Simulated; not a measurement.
## 1T-ZrS2 bilayer (AB) in a perpendicular field

What dipole does a perpendicular field induce in the 1T-ZrS2 bilayer (AB), and does the gap follow? A positive field points along +c.

Program: an electronic-structure code. Level of theory: plane-wave DFT, PBEsol-D3(BJ), built-in PAW (set soft_1); PAW set soft_1, in the first sound run; inputs show where later runs differ. Results are calculated unless marked as measured.

This is a report of a sequence of runs, with most program output left out.

## 1. The starting structure

The cell holds 6 atoms: 4 S and 2 Zr. Its edges and angles: a = 3.680 Å, b = 3.680 Å, c = 49.602 Å, α = 90.0°, β = 90.0°, γ = 120.0°. Regions: layer 1: 1T-ZrS2, 3 atoms (2 S and 1 Zr); layer 2: 1T-ZrS2, 3 atoms (2 S and 1 Zr). Vacuum lies along c.

## 2. Relaxation

The starting cell is a guess, so the in-plane lattice and the atoms are relaxed first, with the slab cut off from its images along the normal.

input.yaml

```yaml
crystal:
  lattice:
    - [3.68, 0.0, 0.0]
    - [-1.84, 3.1869734859, 0.0]
    - [0.0, 0.0, 49.6016082617]
  atoms:
    - { symbol: S, position: [0.6666666667, 0.3333333333, 0.4062368279] }
    - { symbol: Zr, position: [0.0, 0.0, 0.4379979365] }
    - { symbol: S, position: [0.3333333333, 0.6666666667, 0.4697590451] }
    - { symbol: S, position: [0.0, 0.0, 0.5302409549] }
    - { symbol: Zr, position: [0.3333333333, 0.6666666667, 0.5620020635] }
    - { symbol: S, position: [0.6666666667, 0.3333333333, 0.5937631721] }
  periodic: [true, true, false]
kpoints:
  mp_grid: { grid: [12, 12, 1] }
hamiltonian:
  xc: pbesol
  dispersion: d3bj
  pseudopotentials: { kind: paw, paw: { folder: soft_1 }, xc_functional: pbe }
scf:
  occupations: { method: fermi_dirac, width: 0.05 }
  convergence: { dr2_threshold: 1.0e-09 }
relax:
  f_tol: 0.004
  max_steps: 90
  cell: {}
output:
  write_potential: true
  write_density: true
  volumetric_format: npy
```

Command:

```bash
$ dft run input.yaml --threads 4 --pin off --max-ram 6144MiB --backend cpu --events-out ev --progress --plain --runs-dir out
```

The job ended after 73 s (4 threads of Arm Neoverse V1, shared host; peak memory 1 GiB).

The steps of the relaxation:

```csv
step,energy less that of the first step (eV),largest force component (eV/Å),volume (Å³)
1,0.0000,1.5728,581.73
2,-0.4606,0.7181,567.77
3,-0.5831,0.0616,560.05
4,-0.5759,0.1661,554.99
5,-0.5940,0.0295,556.44
6,-0.5950,0.0022,556.10
7,-0.5950,0.0003,556.23
8*,-0.5945,0.0004,556.23
```

Relaxation steps marked * repeat the geometry before them on a plane-wave basis chosen anew for their cell, so energy and pressure can jump there. Relaxation step 4 was tried and not accepted.

The run keeps the 12 symmetry operations that it works with, so distortions that break them were not tested.

```csv
cell as run,before,after,change
a (Å),3.680,3.598,-2.2 %
b (Å),3.680,3.598,-2.2 %
```

The atoms that moved most (Å, along periodic axes as changes of fractional coordinates times the final cell, across vacuum about the mean position):

```
atom     dx     dy      dz  length
  S1  0.000  0.000   0.338   0.338
  S6  0.000  0.000  -0.338   0.338
 Zr2  0.000  0.000   0.222   0.222
 Zr5  0.000  0.000  -0.222   0.222
  S4  0.000  0.000  -0.103   0.103
  S3  0.000  0.000   0.103   0.103
```

The relaxed structure:

```xyz
6
Lattice="3.5984 0.0000 0.0000 -1.7992 3.1163 0.0000 0.0000 0.0000 49.6016" Properties=species:S:1:pos:R:3
S     1.7992    1.0388   20.4877
Zr    0.0000    0.0000   21.9476
S     0.0000    2.0776   23.4038
S     0.0000    0.0000   26.1978
Zr    0.0000    2.0776   27.6540
S     1.7992    1.0388   29.1139
```

The lattice constant a goes from 3.680 to 3.598 Å.

## 3. Single point, field 0

A sawtooth potential applies the field, turning back in the middle of the vacuum. With the dipole correction the typed value is the field outside the slab. The induced dipole is small, so the SCF threshold is tight.

The cell differs from the one that the last finished run ended in (c 49.602 → 26.626 Å).

input.yaml

```yaml
crystal:
  lattice:
    - [3.5984377351, 0.0, 0.0]
    - [-1.7992188675, 3.1163384925, 0.0]
    - [0.0, 0.0, 26.6261739921]
  atoms:
    - { symbol: S, position: [0.6666666667, 0.3333333333, 0.3380132648] }
    - { symbol: Zr, position: [0.0, 0.0, 0.3928421479] }
    - { symbol: S, position: [0.3333333333, 0.6666666667, 0.447533983] }
    - { symbol: S, position: [0.0, 0.0, 0.552466017] }
    - { symbol: Zr, position: [0.3333333333, 0.6666666667, 0.6071578521] }
    - { symbol: S, position: [0.6666666667, 0.3333333333, 0.6619867352] }
kpoints:
  mp_grid: { grid: [18, 18, 1] }
  band_path:
    path: [[0, 0, 0], [0.5, 0, 0], [0.33333333, 0.33333333, 0], [0, 0, 0]]
    npoints: 16
hamiltonian:
  xc: pbesol
  dispersion: d3bj
  pseudopotentials: { kind: paw, paw: { folder: soft_1 }, xc_functional: pbe }
scf:
  occupations: { method: fermi_dirac, width: 0.05 }
  convergence: { dr2_threshold: 1.0e-10 }
efield:
  axis: 3
  dipole_correction: true
  ramp_position: 0.97
  ramp_width: 0.06
  amplitude: 0
output:
  dos: { projected: true, e_range: [-6, 5] }
  bader: true
  write_potential: true
  write_density: true
  volumetric_format: npy
  elf: true
```

Elapsed: 34 s, on 4 threads; peak memory 0.72 GiB.

Numbers from this step:

```
dipole along the normal            : -1.75e-6 e·Å
gap along the path                 : 0.7046 eV
smallest direct gap along the path : 1.563 eV
ionisation energy, upper face      : 6.284 eV
electron affinity, upper face      : 5.579 eV
gap, the smaller of path and mesh  : 0.7046 eV
```

Running mean over a fixed 2.5 Å (it still follows the layers) of the planar mean; the ramp of the sawtooth is left out. Electron's electrostatic potential energy less the Fermi level against z:

| z (Å) | electron's electrostatic potential energy less the Fermi level (eV) |
| --- | --- |
| 3.5 | 5.95 |
| 4.0 | 5.95 |
| 4.5 | 5.95 |
| 5.0 | 5.95 |
| 5.5 | 5.95 |
| 6.0 | 5.93 |
| 6.5 | 5.86 |
| 7.0 | 5.46 |
| 7.5 | 3.96 |
| 8.0 | 1.63 |
| 8.5 | -0.859 |
| 9.0 | -3.96 |
| 9.5 | -7.32 |
| 10.0 | -8.84 |
| 10.5 | -9.01 |
| 11.0 | -8.77 |
| 11.5 | -6.89 |
| 12.0 | -3.46 |
| 12.5 | -0.707 |
| 13.0 | 0.831 |
| 13.5 | 0.979 |
| 14.0 | -0.204 |
| 14.5 | -2.64 |
| 15.0 | -6.07 |
| 15.5 | -8.54 |
| 16.0 | -9.00 |
| 16.5 | -8.93 |
| 17.0 | -7.96 |
| 17.5 | -4.86 |
| 18.0 | -1.54 |
| 18.5 | 1.000 |
| 19.0 | 3.41 |
| 19.5 | 5.22 |
| 20.0 | 5.81 |
| 20.5 | 5.92 |
| 21.0 | 5.95 |
| 21.5 | 5.95 |
| 22.0 | 5.95 |
| 22.5 | 5.95 |
| 23.0 | 5.95 |
| 23.5 | 5.95 |

The density of states has structure finer than the step of the table below, so its rows give means over 0.2 eV, whole bins alone (the curve runs from -6 to 1.88 eV). Peaks (eV: height): -3.88: 16.4, -3.74: 12.8, -3.66: 11.9, -3.33: 20.3, -2.88: 13.9, -2.80: 23.1, -2.44: 11.7.

The density of states by energy, zero at the Fermi level of the run, which the smearing sets inside the gap; means over each step:

energy (eV), density of states (states/eV a cell) and a bar:
```
     -5.2        0.0 
     -5.0        0.7 ##
     -4.8        1.8 #####
     -4.6        3.1 ########
     -4.4        4.6 ###########
     -4.2        4.9 ############
     -4.0        3.2 ########
     -3.8       11.2 ############################
     -3.6        6.2 ################
     -3.4        6.6 #################
     -3.2        6.3 ################
     -3.0        8.2 #####################
     -2.8       11.9 ##############################
     -2.6        4.5 ###########
     -2.4        8.0 ####################
     -2.2        3.0 ########
     -2.0        5.2 #############
     -1.8        5.4 ##############
     -1.6        6.1 ###############
     -1.4        7.5 ###################
     -1.2        4.8 ############
     -1.0        4.6 ############
     -0.8        1.9 #####
     -0.6        2.5 ######
     -0.4        0.3 #
     -0.2        0.0 
      0.0        0.0 
      0.2        0.0 
      0.4        0.5 #
      0.6        1.1 ###
      0.8        1.9 #####
      1.0        2.7 #######
      1.2        3.6 #########
      1.4        5.3 #############
      1.6        3.5 #########
```

Projected DOS per atom over height of the atomic layer and energy from the Fermi level. Layers: S Zr S S Zr S from below.

Ten even steps from '0' (0.00 states/eV) to '9' (1.81 states/eV), each cell a mean:
```
060060
191191
050050
020020
000000
000000
101101
203302
516615
818818
516615
425524
845548
998899
645546
757757
434434
246642
122221
000000
000000
000000
```
Columns: height of the atomic layer (Å) from 9 to 17.6 (not evenly spaced); rows upwards: energy from the Fermi level (eV) from -5.96 to 1.87.

The electronic bands at the labelled points (eV, zero at the Fermi level of the run, which the smearing sets inside the gap):

```
  point  band 21  band 22  band 23  band 24  band 25  band 26  band 27  band 28
      Γ    -0.45    -0.45    -0.33    -0.33     1.23     1.23     1.25     1.25
halfway    -1.36    -1.21    -1.00    -0.86     0.85     1.13     2.46     2.54
      M    -1.74    -1.52    -1.43    -1.24     0.37     0.77     3.15     3.16
halfway    -2.18    -2.15    -1.93    -1.46     1.19     1.52     2.98     3.07
      K    -2.35    -2.33    -1.78    -1.78     2.06     2.06     2.66     2.80
halfway    -2.12    -1.93    -0.99    -0.90     1.56     1.66     1.82     2.11
      Γ    -0.45    -0.45    -0.33    -0.33     1.23     1.23     1.25     1.25
```

Electrostatic potential energy in the ca plane at fractional y = 0.000, with atoms of Zr and S within 0.2 Å of it. With pseudopotentials it is smooth inside the atoms' cores, unlike the true potential.

Values in eV, 5 rows by 16 columns, each cell a mean:
```
  6   6   6   6   6   6   5  -1 -36 -30   1   5 -18 -28   0   3
  6   6   6   6   6   6   5   1  -7  -5   1   5   2  -2  -5  -1
  6   6   6   6   6   6   4  -1   1   1   0   5   5   0 -10  -4
  6   6   6   6   6   6   5   1 -14 -11   2   5  -1  -7  -3   1
  6   6   6   6   6   6   5  -2 -40 -35   1   4 -22 -32   0   4
```
Columns run along c (16.0 Å, from fractional 0.06 to 0.67 of the cell; values clipped at the 3rd and 97th percentile), rows up along a (3.6 Å). Atoms in or near the plane, at fractional coordinates: Zr at (0.39, 0.00), S at (0.55, 0.00).

Valence density in the ca plane at fractional y = 0.000, with atoms of Zr and S within 0.2 Å of it. It is the smooth field of the valence electrons, not physical close to the nuclei.

Values in e/Å³, 5 rows by 16 columns, each cell a mean:
```
0.0 0.0 0.0 0.0 0.0 0.0 0.0 0.2 2.3 1.8 0.1 0.1 0.7 0.9 0.3 0.1
0.0 0.0 0.0 0.0 0.0 0.0 0.1 0.3 0.4 0.3 0.3 0.1 0.2 0.4 0.3 0.3
0.0 0.0 0.0 0.0 0.0 0.0 0.1 0.4 0.2 0.3 0.4 0.1 0.1 0.1 0.3 0.4
0.0 0.0 0.0 0.0 0.0 0.0 0.1 0.2 0.6 0.5 0.2 0.1 0.3 0.5 0.2 0.2
0.0 0.0 0.0 0.0 0.0 0.0 0.0 0.2 2.8 2.3 0.1 0.1 0.8 0.8 0.3 0.1
```
Columns run along c (16.0 Å, from fractional 0.06 to 0.67 of the cell), rows up along a (3.6 Å). Atoms in or near the plane, at fractional coordinates: Zr at (0.39, 0.00), S at (0.55, 0.00).

ELF in the ca plane at fractional y = 0.000, with atoms of Zr and S within 0.2 Å of it. It is the smooth field of the valence electrons, not physical close to the nuclei.

Ten even steps from '0' (0.00) to '9' (0.88), each cell a mean:
```
00000000000000000000017858710000699426873100
00000000000000000123323787323310389999741123
00000000000000001357753121257741047887311147
00000000000000013578886313688872002332112258
00000000000000013688987423789873000111012258
00000000000000002478874211478861014664111258
00000000000000000245532454235520169998621135
00000000000000000011115888511100499768862111
00000000000000000000027626720000698105873100
```
Columns run along c (16.0 Å, from fractional 0.06 to 0.67 of the cell), rows up along a (3.6 Å). Atoms in or near the plane, at fractional coordinates: Zr at (0.39, 0.00), S at (0.55, 0.00).

The gap is 0.70 eV, with the valence edge 6.28 eV and the conduction edge 5.58 eV under the upper vacuum level.

## 4. Atoms held, field 0.1 V/Å

Edit input.yaml of step 3 so:

```diff
@@ -27,8 +27,6 @@
   dipole_correction: true
-  ramp_position: 0.97
-  ramp_width: 0.06
-  amplitude: 0
+  ramp_position: 0.9531
+  ramp_width: 0.0939
+  amplitude: 0.1
 output:
-  dos: { projected: true, e_range: [-6, 5] }
-  bader: true
   write_potential: true
@@ -36,2 +34 @@
   volumetric_format: npy
-  elf: true
```

Run time: 23 s. Hardware: 4 threads; peak memory 0.7 GiB.

The dipole is 0.0598 e·Å, and the gap 0.687 eV.

## 5. Single point, field -0.1 V/Å

Edit input.yaml of step 4 so:

```diff
@@ -29,3 +29,3 @@
   ramp_width: 0.0939
-  amplitude: 0.1
+  amplitude: -0.1
 output:
```

Elapsed: 22 s, on 4 threads; peak memory 0.7 GiB; 82 s of CPU time.

The dipole is -0.0598 e·Å, and the gap 0.687 eV.

## 6. Single point, field 0.5 V/Å

Edit input.yaml of step 5 so:

```diff
@@ -27,5 +27,5 @@
   dipole_correction: true
-  ramp_position: 0.9531
-  ramp_width: 0.0939
-  amplitude: -0.1
+  ramp_position: 0.8917
+  ramp_width: 0.2166
+  amplitude: 0.5
 output:
```

Wall time 19 s (4 threads); peak memory 0.71 GiB.

The dipole is 0.300 e·Å, and the gap 0.462 eV.

## 7. Atoms held, field -0.3 V/Å

Edit input.yaml of step 6 so:

```diff
@@ -27,6 +27,8 @@
   dipole_correction: true
-  ramp_position: 0.8917
-  ramp_width: 0.2166
-  amplitude: 0.5
+  ramp_position: 0.9504
+  ramp_width: 0.0993
+  amplitude: -0.3
 output:
+  dos: { projected: true, e_range: [-6, 5] }
+  bader: true
   write_potential: true
@@ -34 +36,2 @@
   volumetric_format: npy
+  elf: true
```

The job ended after 34 s (4 threads; peak memory 0.73 GiB; 2.2 min of CPU time).

The dipole is -0.180 e·Å, and the gap 0.588 eV.

## 8. Response, atoms held

This step: plane-wave DFT, PBEsol-D3(BJ), built-in PAW (set soft_1); response to a field along the normal, atoms held; PAW set soft_1.

The dipoles give the slope, and the difference of two potentials shows where the field is screened.

This step gave:

* equivalent conductor thickness p/(ε₀AE): 9.650 Å
* distance between the outer atoms: 8.626 Å

The dipole of the cell by applied field:

| applied field (V/Å) | dipole of the cell (e·Å) |
| --- | --- |
| -0.300 | -0.180 |
| -0.100 | -0.0598 |
| 0.000 | -1.8e-6 |
| 0.100 | 0.0598 |
| 0.500 | 0.300 |

Local field over the applied field, running mean. From the potentials at -0.1 and 0.1 V/Å; running mean over 2.5 Å. Table of local field over applied field by z:

| z (Å) | local field over applied field |
| --- | --- |
| 4.5 | 0.999 |
| 5.0 | 0.998 |
| 5.5 | 0.993 |
| 6.0 | 0.978 |
| 6.5 | 0.937 |
| 7.0 | 0.842 |
| 7.5 | 0.688 |
| 8.0 | 0.510 |
| 8.5 | 0.333 |
| 9.0 | 0.185 |
| 9.5 | 0.0951 |
| 10.0 | 0.0608 |
| 10.5 | 0.0513 |
| 11.0 | 0.0578 |
| 11.5 | 0.0868 |
| 12.0 | 0.147 |
| 12.5 | 0.218 |
| 13.0 | 0.260 |
| 13.5 | 0.264 |
| 14.0 | 0.233 |
| 14.5 | 0.166 |
| 15.0 | 0.0994 |
| 15.5 | 0.0624 |
| 16.0 | 0.0514 |
| 16.5 | 0.0569 |
| 17.0 | 0.0821 |
| 17.5 | 0.156 |
| 18.0 | 0.291 |
| 18.5 | 0.465 |
| 19.0 | 0.644 |
| 19.5 | 0.808 |
| 20.0 | 0.919 |
| 20.5 | 0.971 |
| 21.0 | 0.991 |
| 21.5 | 0.997 |
| 22.0 | 0.999 |

Electrons, planar mean, per unit field. Induced electron density against z:

| z (Å) | induced electron density (e/Å³ per V/Å) |
| --- | --- |
| 4.5 | 2.4e-6 |
| 5.0 | 8.2e-6 |
| 5.5 | 2.8e-5 |
| 6.0 | 9.2e-5 |
| 6.5 | 2.8e-4 |
| 7.0 | 8.5e-4 |
| 7.5 | 0.00216 |
| 8.0 | 0.00374 |
| 8.5 | 0.00269 |
| 9.0 | 5.6e-4 |
| 9.5 | 3.4e-4 |
| 10.0 | -5.4e-4 |
| 10.5 | 4.0e-5 |
| 11.0 | 4.9e-4 |
| 11.5 | -2.3e-4 |
| 12.0 | -5.5e-4 |
| 12.5 | -0.00224 |
| 13.0 | -0.00154 |
| 13.5 | 9.6e-4 |
| 14.0 | 0.00238 |
| 14.5 | 9.2e-4 |
| 15.0 | 2.9e-4 |
| 15.5 | -3.7e-4 |
| 16.0 | -2.0e-4 |
| 16.5 | 4.7e-4 |
| 17.0 | -6.2e-5 |
| 17.5 | -5.3e-4 |
| 18.0 | -0.00197 |
| 18.5 | -0.00386 |
| 19.0 | -0.00260 |
| 19.5 | -0.00109 |
| 20.0 | -3.8e-4 |
| 20.5 | -1.2e-4 |
| 21.0 | -3.7e-5 |
| 21.5 | -1.1e-5 |
| 22.0 | -3.2e-6 |

The smaller of the gaps on the path and on the k-mesh, counted as 0 under 0.03 eV. The gap by applied field:

```
applied field (V/Å)  gap (eV)
             -0.300     0.589
             -0.100     0.687
              0.000     0.705
              0.100     0.687
              0.500     0.462
```

By hand: between -0.1 and 0.1 V/Å the dipole changes by 0.1196 e·Å, a slope of 0.5980 e·Å²/V. A perfect conductor of thickness t has p = ε₀AEt, so t = 180.95 × 0.5980 / 11.214 = 9.65 Å (e/ε₀ = 180.95 V·Å, A in Å²).

The induced dipole is that of a conductor 9.65 Å thick.

## 9. Relaxing in the field, field 0.1 V/Å

This step: plane-wave DFT, PBEsol-D3(BJ), built-in PAW (set soft_1); PAW set soft_1.

Now the atoms may follow the field. A weak field makes forces of meV/Å to tens of meV/Å, so the force tolerance is set well below the usual one.

input.yaml, the sections that differ from step 7:

```yaml
kpoints:
  mp_grid: { grid: [12, 12, 1] }
efield:
  axis: 3
  dipole_correction: true
  ramp_position: 0.9531
  ramp_width: 0.0939
  amplitude: 0.1
relax:
  f_tol: 0.001
  max_steps: 60
output:
  write_potential: true
  write_density: true
  volumetric_format: npy
# crystal, hamiltonian, scf: as in step 7
```

Wall time 30 s (4 threads); peak memory 0.57 GiB.

No atom moved by 0.005 Å in the relaxation.

This step gave:

```
dipole along the normal : 0.06147 e·Å
```

The relaxation took 7 steps and lowered the energy by 8.3e-5 eV; the largest force on the free atoms ends at 3.8e-4 eV/Å.

The dipole is 0.0615 e·Å, and the gap on the mesh 0.692 eV.

## 10. Field on, atoms free, field -0.1 V/Å

The opposite sign, again from the field-free geometry; the difference of the two cancels what relaxes without a field.

Edit input.yaml of step 9 so:

```diff
@@ -26,3 +26,3 @@
   ramp_width: 0.0939
-  amplitude: 0.1
+  amplitude: -0.1
 relax:
```

Wall time 29 s (4 threads); peak memory 0.57 GiB.

No atom moved by 0.005 Å in the relaxation.

This step gave:

- dipole along the normal: -0.06147 e·Å

The relaxation took 7 steps and lowered the energy by 8.3e-5 eV; the largest force on the free atoms ends at 3.8e-4 eV/Å.

The dipole is -0.0615 e·Å, and the gap on the mesh 0.692 eV.

## 11. Response, atoms relaxed

This step: plane-wave DFT, PBEsol-D3(BJ), built-in PAW (set soft_1); response to a field along the normal, atoms relaxed; PAW set soft_1.

The same analysis on the two relaxed runs holds the ionic part too; their mesh is coarser, so small differences from the held value can come from that.

This step gave:

| Property | Result |
| --- | --- |
| equivalent conductor thickness p/(ε₀AE) | 9.919 Å |
| distance between the outer atoms | 8.627 Å |

The dipole of the cell by applied field:

| applied field (V/Å) | dipole of the cell (e·Å) |
| --- | --- |
| -0.1000 | -0.0615 |
| 0.1000 | 0.0615 |

Local field over the applied field, running mean. From the potentials at -0.1 and 0.1 V/Å; running mean over 2.5 Å. Local field over applied field against z:

| z (Å) | local field over applied field |
| --- | --- |
| 5 | 0.998 |
| 6 | 0.977 |
| 7 | 0.808 |
| 8 | 0.562 |
| 9 | 0.221 |
| 10 | -0.108 |
| 11 | -0.111 |
| 12 | 0.201 |
| 13 | 0.274 |
| 14 | 0.321 |
| 15 | 0.0652 |
| 16 | -0.104 |
| 17 | -0.0131 |
| 18 | 0.408 |
| 19 | 0.649 |
| 20 | 0.908 |
| 21 | 0.990 |
| 22 | 0.999 |

Electrons, planar mean, per unit field. The induced electron density by z:

z (Å), induced electron density (e/Å³ per V/Å) and a bar from the least value:
```
      4.5     0.0000 ###############
      5.0     0.0000 ###############
      5.5     0.0000 ###############
      6.0     0.0001 ###############
      6.5     0.0003 ###############
      7.0     0.0009 ################
      7.5     0.0026 #################
      8.0     0.0057 ####################
      8.5     0.0047 ###################
      9.0    -0.0006 ##############
      9.5    -0.0076 ########
     10.0    -0.0170 
     10.5     0.0011 ################
     11.0     0.0177 ##############################
     11.5     0.0053 ###################
     12.0     0.0004 ###############
     12.5    -0.0043 ###########
     13.0    -0.0027 ############
     13.5     0.0016 ################
     14.0     0.0047 ###################
     14.5     0.0005 ###############
     15.0    -0.0030 ############
     15.5    -0.0166 
     16.0    -0.0056 ##########
     16.5     0.0130 ##########################
     17.0     0.0118 #########################
     17.5     0.0012 ################
     18.0    -0.0029 ############
     18.5    -0.0064 #########
     19.0    -0.0033 ############
     19.5    -0.0012 ##############
     20.0    -0.0004 ##############
     20.5    -0.0001 ###############
     21.0     0.0000 ###############
     21.5     0.0000 ###############
     22.0     0.0000 ###############
```

The induced dipole is that of a conductor 9.92 Å thick.

(Part 1 of 2 ends here.)

[Logs are printed without paths, hosts, clocks, repeated set-up lines and the standing remarks that a program may print on its own settings, such as how far it seeks lower states.]

[Hosts, paths, dates, database ids (printed as entryN), source tags and the programs' standing remarks are cut or masked in the printed files.]

[Maps of the electrostatic potential energy from the program leave out the sawtooth potential of an applied field or a dipole correction, so their vacuum need not be flat; planar profiles and work functions include it.]
